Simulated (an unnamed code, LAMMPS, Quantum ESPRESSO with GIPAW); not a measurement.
# From 29Si NMR to local structure in Ti2Si5K14O21

The model is a titanosilicate glass of 42 atoms, Ti2Si5K14O21, relaxed by DFT. Its 29Si parameters were calculated by GIPAW (PBE, shifts against TMS).

Simulated spectrum: 29Si MAS at 25 kHz, 9.4 T (79.6 MHz), lines broadened by 2 ppm; rigid lattice, with dipolar and J couplings left out.

δ (ppm), intensity and a bar:
```
    -63.3       0.00 
    -64.2       0.00 
    -65.0       0.00 
    -65.9       0.00 
    -66.8       0.00 
    -67.6       0.01 
    -68.5       0.01 
    -69.3       0.02 #
    -70.2       0.09 ###
    -71.0       0.31 #########
    -71.8       0.48 ##############
    -71.9       0.48 ##############
    -72.8       0.27 ########
    -73.6       0.08 ##
    -74.5       0.03 #
    -75.3       0.03 #
    -76.2       0.04 #
    -77.1       0.09 ###
    -77.9       0.33 ##########
    -78.8       0.76 #######################
    -79.6       0.99 ##############################
    -79.8       1.00 ##############################
    -80.5       0.88 ##########################
    -81.3       0.47 ##############
    -82.2       0.16 #####
    -83.1       0.12 ###
    -83.9       0.31 #########
    -84.8       0.49 ###############
    -85.6       0.29 #########
    -86.5       0.08 ##
    -87.3       0.02 #
    -88.2       0.01 
    -89.1       0.01 
    -89.9       0.01 
    -90.8       0.00 
    -91.6       0.00 
    -92.5       0.00 
    -93.3       0.00
```

Well-separated maxima, weaker and overlapping ones left out (ppm: height): -71.8: 0.48, -79.8: 1.00, -84.8: 0.49.

```
line  δ_iso (ppm)  span on the shift scale (ppm)
   1        -71.8                           55.0
   2        -78.8                          117.7
   3        -79.8                          116.5
   4        -80.7                          100.4
   5        -84.8                           71.8
```

Which structural unit stands behind each line?

In the model: Q1: line 1; Q2: lines 2, 3, 4; Q3: line 5. Some classes lie closer than the error of the calculation, or overlap, so these parameters alone don't settle every line.

```
atom  surroundings          further  mean bond (Å)  bridge angle (°)  δ_iso (ppm)
 Si7            Q1        next 1 Ti          1.666               154        -71.8
 Si4            Q2  next 1 Si, 1 Ti          1.664               140        -78.8
 Si5            Q2        next 2 Si          1.653               143        -79.8
 Si3            Q2  next 1 Si, 1 Ti          1.660               148        -80.7
 Si6            Q3  next 2 Si, 1 Ti          1.652               136        -84.8
```

The mean 29Si shift falls with the number of bridging anions, by 5 to 8 ppm per bridge from Q1 to Q3, the order on which Qn assignments rest, though the sites also differ in their next neighbours, which move the shift too. A cell this small, quenched at 20 K/ps, samples local units but gives no reliable shares of them. With so few bridging anions this composition lies at or beyond the edge of glass formation, so the cell is a disordered model more than a glass that can be cast. The response used a single k-point, (¼, ¼, ¼). In tests on three oxide cells of about 25 atoms that left errors of 1 to 3.5 ppm on Si and Al, under 1 ppm on B, Li and H and 5 to 12 ppm on O (r.m.s., against a shifted 2×2×2 mesh); other nuclei were not tested. Spans missed by up to 10 ppm on Si and Al and by tens of ppm on O, so none are given for anions. The reference line of 29Si has a scatter of 1.4 ppm.

Measured cost of this study's runs, whether or not they are used above (PBE, K14Ti2Si5O21, 42 atoms, k-mesh 1×1×1, cutoff 55 Ry), all on 4 MPI ranks of Arm Neoverse V2, shared host:

| program | run | wall time |
| --- | --- | --- |
| Quantum ESPRESSO's pw.x | SCF | 9.5 min |
| Quantum ESPRESSO's gipaw.x | NMR shieldings | 56 min |

Each time is that of one step. Some steps read the files of earlier runs, which need not all be listed here.

[Logs are printed without paths, hosts, clocks, repeated set-up lines and the standing remarks that a program may print on its own settings, such as how far it seeks lower states.]

[Hosts, paths, dates, database ids (printed as entryN), source tags and the programs' standing remarks are cut or masked in the printed files.]

[Where a shifted k mesh is named, it is that of the shielding runs; field gradients and relaxations by the unnamed code can have run on the unshifted mesh.]

[This study's Quantum ESPRESSO runs used a patched development version (8.0dev).]
